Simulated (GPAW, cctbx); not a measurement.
## How far are the atoms of HfIr3 from free atoms?

Question: by how much does bonding change the X-ray structure factors of HfIr3, and what does a routine refinement make of it?

The structure was built from the Cu3Au structure type, with a starting volume within about 10 % of a database entry's, and then relaxed; it need not be the stable form. All numbers below are calculated.

## Step 1: Find the equilibrium geometry

The density hangs on the geometry, so cell and atoms are relaxed first, with the symmetry held. The cutoff is set higher than for the density because stress converges slowly with plane waves.

Settings: GPAW 26.7.0, PBE, 570 eV, 5×5×5 k-points, Fermi–Dirac width 0.1 eV, BFGS to 0.03 eV/Å.

```text
cell
1.0
     3.878674753    0.000000000    0.000000000
     0.000000000    3.878674753    0.000000000
     0.000000000    0.000000000    3.878674753
Hf Ir
1 3
Direct
0.000000000 0.000000000 0.000000000
0.000000000 0.500000000 0.500000000
0.500000000 0.000000000 0.500000000
0.500000000 0.500000000 0.000000000
```

```console
$ OMP_NUM_THREADS=1 mpirun -n 4 gpaw python run.py > gpaw.log
```

```text
BFGS:    0      -38.571410        1.950934
BFGS:    1      -38.708164        1.294961
BFGS:    2      -38.824569        0.103381
BFGS:    3      -38.825499        0.006161
cell  3.9646 3.9646 3.9646  90.00 90.00 90.00
volume 62.317 A^3, largest force 0.000 eV/A, largest stress 0.06 GPa
```

After 3 steps the volume has changed by +6.8 % and the energy by -0.254 eV; the largest stress left is 0.06 GPa. It took 41 s on 4 cores of Arm Neoverse N1 (shared host), peak memory 0.76 GiB.

Relaxed structure: Pm-3m (no. 221), a = 3.9646 Å, b = 3.9646 Å, c = 3.9646 Å, α = 90.00°, β = 90.00°, γ = 90.00°.

```
atom  mult.  x    y    z
 Ir1      3  0  1/2  1/2
 Hf1      1  0    0    0
```

## Step 2: The all-electron density

X-rays see the whole electron density, so the PAW density is rebuilt with its core regions. Subtracting spherical free atoms from the same code cancels the cores and leaves the deformation density Δρ, the part due to bonding.

Settings: PBE, 450 eV, 6×6×6 k-points, Fermi–Dirac width 0.1 eV; primitive cell of 4 atoms.

```console
$ OMP_NUM_THREADS=1 mpirun -n 4 gpaw python run.py > gpaw.log
```

```text
|iter:   1|       0s |  -38.993601 | +0.20 |       |
|iter:   2|       1s |  -38.947318 | -1.98 | -1.38 |
|iter:   3|       2s |  -38.790083 | -1.48 | -1.42 |
...
|iter:   9|       6s |  -38.708877c| -5.96 | -4.31c|
|iter:  10|       7s |  -38.708879c| -6.94 | -5.15c|
|iter:  11|       7s |  -38.708879c| -7.52c| -5.67c|
```

```text
grid (40, 40, 40)  electrons 303.000  moved by bonding 1.033 e
deformation density beyond 0.5 A of the nuclei: max 0.285, min -0.208 e/A^3
atom        x       y       z   Voronoi charge  moment
Ir1    0.0000  0.5000  0.5000     -0.079       0.00
Ir2    0.5000  0.0000  0.5000     -0.079       0.00
Ir3    0.5000  0.5000  0.0000     -0.079       0.00
Hf4    0.0000  0.0000  0.0000      0.236       0.00
mean inner potential of superposed free atoms 36.448 V
total magnetic moment 0.000 muB
```

Deformation density in a plane through the shortest contact of the Ir atom at the origin, in 0.01 e/Å³ (clipped at ±99); x from -1.6 to 4.4 Å, y from 2.4 down to -2.4 Å:

```text
  2   2  -4  -2 -13  30  -1   1   1  -1  30 -13  -2  -4   2   2
  2   2   0  -4 -12  -1  -1   0   0  -1  -1 -12  -4   0   2   2
  1   1   2   2   1   1   0  -1  -1   0   1   1   2   2   1   1
  1   1   2   2   1   1   0  -1  -1   0   1   1   2   2   1   1
  2   2   0  -4 -12  -1  -1   0   0  -1  -1 -12  -4   0   2   2
  2   2  -4  -2   .  30  -1   1   1  -1  30   .  -2  -4   2   2
  1   1 -12   .   .   . -12   1   1 -12   .   .   . -12   1   1
  1   1  -1  30   .  -2  -4   2   2  -4  -2   .  30  -1   1   1
  0   0  -1  -1 -12  -4   0   2   2   0  -4 -12  -1  -1   0   0
 -1  -1   0   1   1   2   2   1   1   2   2   1   1   0  -1  -1
 -1  -1   0   1   1   2   2   1   1   2   2   1   1   0  -1  -1
  0   0  -1  -1 -12  -4   0   2   2   0  -4 -12  -1  -1   0   0
  1   1  -1  30 -13  -2  -4   2   2  -4  -2 -13  30  -1   1   1
```

Atoms in or within 0.15 Å of the plane: Ir (0.0, 0.0), Ir (2.8, 0.0) Å. Dots mark points within about 0.45 Å of a nucleus; large values next to them are atomic features.

Ir gains most (-0.08 e) and Hf loses most (+0.24 e), as electronegativity suggests. Along the shortest contact from the Ir atom at the map's origin, Ir–Ir at 2.80 Å, Δρ is +0.04 e/Å³ at the midpoint: little piles up between the atoms. At the midpoints of other shortest contacts it is +0.03 (Ir–Hf, 2.80 Å) e/Å³. Point values carry grid noise of about 0.01 e/Å³. The run needed 11 iterations, 17 s.

## Step 3: Structure factors

The Fourier components of Δρ, added to those of the free atoms, give the static X-ray structure factors; the Mott–Bethe relation turns them into the Fourier components V of the potential that fast electrons feel.

```text
static structure factors of the conventional cell: F in electrons, V (Mott-Bethe) in volts
   h  k  l      d  |F| table  |F| free   |F| DFT   change   |V| free  |V| DFT  change %
   0  1  0  3.9646     4.984     4.986     5.023    0.036     0.016    0.026        -
   0  1  1  2.8034     4.546     4.538     4.667    0.129     0.267    0.192    -27.9
   1  1  1  2.2890   250.905   250.572   250.286   -0.286    20.204   20.314      0.5
   0  2  0  1.9823   240.955   240.590   240.250   -0.340    18.038   18.137      0.5
   0  2  1  1.7730     3.745     3.809     3.824    0.015     0.275    0.272     -1.2
   1  2  1  1.6185     3.660     3.723     3.568   -0.155     0.246    0.276     12.1
   0  2  2  1.4017   212.277   212.049   212.094    0.045    13.144   13.137     -0.0
   1  2  2  1.3215     3.586     3.625     3.507   -0.118     0.177    0.192      8.6
   0  3  0  1.3215     3.586     3.625     3.432   -0.193     0.177    0.201     14.0
   0  3  1  1.2537     3.581     3.614     3.647    0.032     0.160    0.156     -2.3
   1  3  1  1.1954   197.199   197.035   197.117    0.082    11.137   11.128     -0.1
   2  2  2  1.1445   192.924   192.768   192.830    0.061    10.620   10.614     -0.1
   0  3  2  1.0996     3.566     3.597     3.627    0.030     0.125    0.122     -2.1
   1  3  2  1.0596     3.558     3.592     3.674    0.082     0.116    0.109     -5.8
```

The largest X-ray change is -0.34 e on 020, 0.1 % of |F|. For electrons V goes as (Z − F)/g², so a change of F counts against Z − F, which is small at low angle and wherever the atoms' terms cancel: |V| of 011 moves by -27.9 % (0.27 to 0.19 V) against +2.8 % in |F|. The tabulated Hartree–Fock atoms differ from the free DFT atoms by up to 0.37 e, so the choice of reference atom matters too.

## Step 4: Refining ordinary atoms against data with bonding

Routine crystallography fits spherical atoms. To see the bias, intensities are simulated from tabulated atoms plus the DFT change ΔF, so that bonding alone can misfit (2102 reflections of the full sphere, merged to the counts below, to 0.5 Å, 0.5 % proportional noise plus counting noise, assumed isotropic U as listed, Δρ smeared by the mean U) and refined with cctbx over different ranges.

| range | data | R1 | GooF | U Ir1 (true 0.007) | U Hf1 (true 0.0072) | largest shift (Å) | Δρ max, min (e/Å³) |
| --- | --- | --- | --- | --- | --- | --- | --- |
| all data | 78 | 0.0027 | 1.04 | 0.0070 | 0.0072 | 0.0000 | 0.36, -0.61 |
| low resolution, d > 0.84 | 23 | 0.0020 | 0.98 | 0.0070 | 0.0072 | 0.0000 | 0.16, -0.12 |
| high order, d < 0.75 | 48 | 0.0036 | 1.05 | 0.0070 | 0.0072 | 0.0000 | 0.32, -0.43 |
| occupancies free, d > 0.7 | 34 | 0.0021 | 0.94 | 0.0070 | 0.0074 | 0.0000 | 0.23, -0.25 |

With all data GooF is 1.04, so at this noise the bonding hardly shows; the top residual peak, near noise level, lies 0.66 Å from Ir and 2.15 Å from Hf. No U is off by more than 3 s.u. at low resolution. Symmetry fixes every coordinate, so the shifts are zero by construction. With Ir1 held at 1 and the scale free, the other occupancies refine to Hf1 1.003(0.001), within three s.u. of full.

## Step 5: Answer

Bonding moves 1.03 e in the primitive cell of HfIr3 and changes the structure factors of the conventional cell in the table above by at most 0.34 e (020, 0.1 %). The shortest bond, Ir–Ir, has Δρ = +0.04 e/Å³ at its midpoint. With all data GooF is 1.04, so at this noise the bonding hardly shows. Limits: static density, frozen cores, no spin–orbit coupling.

[Outputs are excerpts: Python notices, other lines and further rows are left out; steps that failed or that the build refused (PBEsol, TPSS) are not shown.]

[Logs are printed without paths, hosts, clocks, repeated set-up lines and the standing remarks that a program may print on its own settings, such as how far it seeks lower states.]
